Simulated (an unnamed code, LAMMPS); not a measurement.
# Liquid 62P2O5-12Al2O3-27MgO (mol %) at 3000 K (141 atoms): cheaper and dearer calculations compared, part 2 of 2

Aim: see how far forces, energy and pressure of liquid 62P2O5-12Al2O3-27MgO (mol %) at 3000 K (141 atoms) move when the settings change, and what each change costs. A setting counts as converged where the r.m.s. difference of forces stays under 1 % of the r.m.s. force.

unnamed code; Kohn-Sham DFT, PBE, PAW (set soft_2), plane waves.

The cell: 32 P, 6 Al, 7 Mg and 96 O. The network of bonds at the start is that of the classical potential that made the cell. Sampling is at Γ alone, for a cell whose shortest periodic width is 12 Å.

So far. Step 4 (Charge +1 (smearing 0.025 eV, spin polarised)): Forces differ from the reference by 135 meV/Å r.m.s., 5.1 % of their size. It took 16 min and 36 cycles; the reference's time can't be set against it, since the two runs asked for unlike analyses. The charged cell sits on a uniform background, and 3 levels, counted over both spins, are partly filled, with a moment of 1.00 μB; smearing, self-interaction or a start without moments can each leave the charge so.

### 8. The reference in detail

The comparisons rest on this run, so its electronic structure is set out here.

Length of the force by element:

| element | coordination | atoms | mean length of the force (eV/Å) | spread | least | most |
| --- | --- | --- | --- | --- | --- | --- |
| Al | all | 6 | 4.42 | 3.00 | 1.72 | 9.83 |
| Mg | all | 7 | 2.48 | 0.847 | 1.51 | 4.01 |
| O | all | 96 | 3.59 | 2.11 | 0.597 | 10.3 |
| P | all | 32 | 5.46 | 2.35 | 0.678 | 9.88 |

Löwdin charges by element (they lack the spilled electrons, 0.095 e an atom on average):

```csv
element,coordination,atoms,mean charge (e),spread,least,most
Al,all,6,1.36,0.028,1.31,1.39
Mg,all,7,1.65,0.0183,1.63,1.68
O,all,96,-0.794,0.0861,-0.996,-0.654
P,all,32,2.18,0.0579,2.02,2.29
```

States in the cell by windows of 1 eV, zero at the Fermi level; the larger projections on atomic orbitals stand beside the total:

| from (eV) | to (eV) | total | O p | P p | O s |
| --- | --- | --- | --- | --- | --- |
| -18 | -17 | 17.2 | 0.6 | 2.8 | 13.3 |
| -17 | -16 | 1.7 | 0.2 | 0.0 | 1.2 |
| -16 | -15 | 7.3 | 3.8 | 0.8 | 1.4 |
| -15 | -14 | 9.4 | 5.5 | 1.3 | 1.1 |
| -14 | -13 | 10.3 | 6.3 | 1.5 | 1.2 |
| -13 | -12 | 14.1 | 8.8 | 2.5 | 1.3 |
| -12 | -11 | 15.4 | 10.1 | 3.2 | 0.9 |
| -11 | -10 | 18.1 | 12.2 | 3.5 | 0.8 |
| -10 | -9 | 20.1 | 13.9 | 2.6 | 1.6 |
| -9 | -8 | 36.8 | 27.1 | 4.1 | 3.1 |
| -8 | -7 | 51.3 | 40.9 | 4.5 | 3.4 |
| -7 | -6 | 69.5 | 58.3 | 4.2 | 3.8 |
| -6 | -5 | 68.0 | 59.1 | 3.3 | 2.8 |
| -5 | -4 | 72.7 | 65.4 | 2.7 | 2.0 |
| -4 | -3 | 77.6 | 71.8 | 1.8 | 1.3 |
| -3 | -2 | 45.9 | 42.8 | 1.0 | 0.5 |
| -2 | -1 | 38.4 | 36.1 | 0.7 | 0.3 |
| -1 | 0 | 21.6 | 20.2 | 0.3 | 0.2 |
| 0 | 1 | 8.0 | 2.4 | 1.4 | 1.0 |
| 1 | 2 | 13.4 | 3.1 | 3.0 | 1.5 |
| 2 | 3 | 14.6 | 2.7 | 3.2 | 1.4 |
| 3 | 4 | 24.1 | 4.3 | 6.4 | 2.3 |
| 4 | 5 | 33.2 | 5.3 | 9.7 | 2.8 |

Between -26 and -18 eV lie 173 more states.

The stored curve holds about 768 of the 824 electrons; the rest, give or take the few that broadening carries across the Fermi level, lie in deeper levels below its range.

The levels nearest the highest filled one (over half full), pooled over k-points and spins:

```
level less the highest filled one (eV)  occupation
                                -0.428           2
                                -0.261        2.00
                                -0.241        2.00
                                -0.119        1.98
                               -0.0546        1.94
                                     0        1.83
                                 0.218       0.246
                                 0.757           0
                                 0.860           0
                                 0.955           0
                                  1.26           0
                                  1.43           0
```

ELF in the ab plane at fractional z = 0.334, with atoms of P and Al and Mg and O within 0.2 Å of it. It is the smooth field of the valence electrons, not physical close to the nuclei.

Values, 13 rows by 16 columns, each cell a mean:
```
0.30 0.65 0.49 0.18 0.13 0.12 0.29 0.08 0.04 0.05 0.06 0.02 0.06 0.19 0.08 0.02
0.65 0.79 0.61 0.05 0.04 0.52 0.79 0.48 0.12 0.03 0.01 0.03 0.12 0.35 0.13 0.05
0.17 0.33 0.21 0.03 0.03 0.25 0.49 0.41 0.54 0.26 0.02 0.26 0.32 0.07 0.03 0.05
0.53 0.09 0.04 0.50 0.55 0.15 0.12 0.66 0.83 0.37 0.06 0.15 0.19 0.10 0.13 0.40
0.43 0.12 0.08 0.70 0.80 0.59 0.14 0.25 0.33 0.30 0.32 0.47 0.20 0.15 0.38 0.31
0.33 0.13 0.04 0.17 0.30 0.21 0.03 0.60 0.71 0.46 0.21 0.32 0.06 0.06 0.49 0.63
0.54 0.02 0.08 0.08 0.10 0.23 0.09 0.55 0.78 0.33 0.57 0.44 0.05 0.13 0.69 0.62
0.24 0.12 0.02 0.03 0.08 0.17 0.28 0.14 0.13 0.03 0.16 0.12 0.47 0.65 0.35 0.44
0.64 0.59 0.27 0.37 0.22 0.69 0.72 0.57 0.05 0.01 0.07 0.12 0.39 0.42 0.26 0.64
0.70 0.38 0.49 0.70 0.19 0.62 0.78 0.50 0.04 0.03 0.35 0.42 0.05 0.17 0.17 0.42
0.26 0.56 0.42 0.18 0.03 0.07 0.10 0.04 0.02 0.12 0.19 0.27 0.06 0.04 0.06 0.04
0.63 0.67 0.71 0.15 0.02 0.11 0.07 0.01 0.22 0.72 0.73 0.38 0.16 0.22 0.03 0.04
0.20 0.55 0.55 0.16 0.04 0.01 0.01 0.00 0.11 0.56 0.62 0.19 0.18 0.24 0.03 0.01
```
Columns run along a (12.4 Å), rows up along b (12.4 Å). Atoms in or near the plane, at fractional coordinates: P at (0.63, 0.59), Al at (0.39, 0.56), Mg at (0.75, 0.78), O at (0.95, 0.51), O at (0.10, 0.11), O at (0.02, 0.31), O at (0.38, 0.31).

Electrostatic potential energy in the ab plane at fractional z = 0.334, with atoms of P and Al and Mg and O within 0.2 Å of it. With pseudopotentials it is smooth inside the atoms' cores, unlike the true potential.

Values in eV, 13 rows by 16 columns, each cell a mean:
```
  5 -13  -7   4   7   7   7   7   7   7   7   7   9   9   9   9
  2 -25   2   8   7   3 -17  -4   4   7   5   2   1   6   9   9
  6   6   9   9   9   6  -4  -4   3   7   2 -25 -36  -2   6   7
  2   7   9  10   9   9   7   2 -14   6   3 -10 -17   1   5   0
-19   6   9   7  -3   2  -2   4   4 -14 -20   0   6   6  -5 -38
 -9   7   9  10   7  -9  -7 -11 -20 -34 -40  -3   8   7  -5 -33
  3   9  11  11   9   0  -6  -3 -13   0  -1   6   8   5 -16 -36
  6   9  10  10   9   9   8   9   9   8   7   6   3 -14 -37  -8
-31  -4   2   5   6 -12 -22   9  10   8   6   5   5  -3 -13  -9
-19 -38 -31  -2   8   1  -5  11  10   9   7   7   8   8   8   3
  2 -23 -15   5  10  11  11  11  10   8   4   4   7   9  10   8
  3 -37 -12   7  10  11  11  11   9  -2 -15  -2   6   9   9   9
  6 -12 -10   3   8  10  10   9   9   3  -3   5   8  10   9   9
```
Columns run along a (12.4 Å; values clipped at the 3rd and 97th percentile), rows up along b (12.4 Å). Atoms in or near the plane, at fractional coordinates: P at (0.63, 0.59), Al at (0.39, 0.56), Mg at (0.75, 0.78), O at (0.95, 0.51), O at (0.10, 0.11), O at (0.02, 0.31), O at (0.38, 0.31).

Mean Löwdin charges: Al +1.36, Mg +1.65, O -0.79, P +2.18 e (they miss 1.6 % of the electrons, so they add up to more than the cell's charge).

### 9. Local order

These statistics describe the geometry on which the runs were made.

Density 2.48 g/cm³, 13.58 Å³ an atom.

g(r), total and by pair (bins of 0.2 Å):

```csv
r (Å),total,O-O,O-P,O-Mg,O-Al,P-P,P-Mg
1.30,0.04,0.00,0.13,0.00,0.00,0.00,0.00
1.50,3.01,0.00,9.65,0.00,0.57,0.00,0.00
1.70,1.20,0.00,3.10,0.36,3.69,0.00,0.00
1.90,0.45,0.00,0.48,2.55,2.22,0.00,0.00
2.10,0.29,0.22,0.00,1.27,1.83,0.00,0.00
2.30,0.86,1.51,0.05,1.48,0.74,0.00,0.00
2.50,1.34,2.71,0.04,0.90,0.21,0.00,0.00
2.70,0.80,1.45,0.17,0.31,0.75,0.00,0.00
2.90,0.63,0.91,0.15,0.55,0.49,0.87,0.80
3.10,1.00,1.01,0.39,0.71,0.95,3.40,2.80
3.30,0.75,0.66,0.74,0.81,0.86,0.99,1.54
3.50,0.95,0.84,1.11,0.92,0.64,0.49,2.20
3.70,0.96,0.83,1.30,0.49,1.25,0.22,1.26
3.90,1.08,0.66,1.67,1.20,1.66,0.39,1.12
4.10,1.15,0.83,1.52,1.60,1.43,1.17,0.61
4.30,1.06,1.02,1.04,1.29,1.50,0.73,1.28
4.50,1.17,1.11,1.34,1.51,1.04,0.95,0.50
4.70,1.07,1.20,0.82,0.98,1.20,1.43,1.67
4.90,1.09,1.25,0.89,0.80,0.49,1.74,0.71
5.10,1.06,1.12,0.92,1.31,0.66,1.54,1.31
5.30,0.95,1.06,0.71,0.68,1.03,1.26,1.21
5.50,0.93,0.96,0.76,1.08,1.14,1.19,1.02
5.70,0.97,1.01,1.05,1.02,0.56,0.96,0.63
5.90,0.98,0.89,1.20,0.78,0.76,0.90,0.88
6.10,0.95,0.89,1.13,0.86,1.07,0.53,0.81
```

A closer look about Al36, one of the 6 Al atoms: 13 atoms, nearest first, numbered in the order of the input, with positions taken from that point.

```csv
atom,x,y,z,distance (Å),Löwdin charge (e),Fx,Fy,Fz (eV/Å)
Al36,0.00,0.00,0.00,0.00,1.31,-3.14,0.48,0.05
O123,1.67,-0.43,-0.04,1.73,-0.75,-0.59,-1.36,-0.08
O97,-0.16,1.73,0.02,1.73,-0.87,-0.73,-0.76,1.39
O90,-1.02,-0.80,-1.31,1.84,-0.82,-0.45,0.63,2.12
O134,-0.91,-1.10,1.92,2.39,-0.77,-0.39,0.39,1.77
O53,0.80,1.62,2.20,2.85,-0.72,6.10,0.41,2.53
Al34,-0.78,1.97,2.08,2.97,1.34,-6.30,0.21,-3.15
P5,-0.55,-1.66,-2.50,3.06,2.14,3.82,0.85,2.67
O73,-2.84,1.00,0.62,3.08,-0.85,-0.54,-4.68,0.96
O113,0.94,-2.00,-2.22,3.13,-0.92,-0.39,-0.98,-0.94
P6,3.10,-0.56,0.41,3.18,2.19,1.29,2.73,-0.38
O64,2.74,1.24,1.03,3.18,-0.75,3.07,-1.51,-1.68
O67,-0.53,-0.48,-3.59,3.66,-0.72,-0.01,3.22,-1.73
```

### 10. Summary of results

| Quantity | Value |
| --- | --- |
| free energy per atom | -676.2682 eV/atom |
| pressure | 3.419 GPa |
| r.m.s. force component | 2.671 eV/Å |
| wall time of the 4 DFT runs | 78 min |

Tightening the reference moves its forces by 7.0e-4 % with the preset high at the same cutoff, within the tolerance. No finished run tests a higher cutoff or a denser k-mesh on its own, so convergence there is open, and in a cell without a clear gap sampling can be the largest error.

In the run with charge +1 (smearing 0.025 eV, spin polarised): the cell holds a total moment of 0.997 μB. In the reference run: levels near the Fermi energy are neither full nor empty under the smearing, so no gap is quoted.

What to keep in mind: The force components of 2.7 eV/Å r.m.s. hold both thermal displacement and the mismatch between the potential that made the cell and DFT. The stress is far from hydrostatic: its diagonal is 4.4, 0.3, 5.5 GPa, compression counted positive. The pressure of 3.4 GPa is that of one thermal frame, in which the classical model's bond lengths enter as well as the volume, without the kinetic term. Charged cells carry a uniform neutralising background, with no correction for images.

Measured cost of this study's runs, whether or not they are used above (Mg7Al6P32O96, 141 atoms):

| program | run | level | charge | k-mesh | cutoff | hardware | wall time |
| --- | --- | --- | --- | --- | --- | --- | --- |
| unnamed code | SCF and DOS | PBE | 0 | 1×1×1 | 420 eV | 4 threads of Arm Neoverse N1, overloaded host | 5.7 min |
| unnamed code | SCF and DOS | PBE, spin-polarised | +1 | 1×1×1 | 420 eV | 4 threads of Arm Neoverse N1, overloaded host | 16 min |
| unnamed code | SCF and DOS | PBE | 0 | 1×1×1 | 420 eV | 4 threads of Arm Neoverse N1, shared host | 3.1 min |

[Logs are printed without paths, hosts, clocks, repeated set-up lines and the standing remarks that a program may print on its own settings, such as how far it seeks lower states.]

[Hosts, paths, dates, database ids (printed as entryN), source tags and the programs' standing remarks are cut or masked in the printed files.]
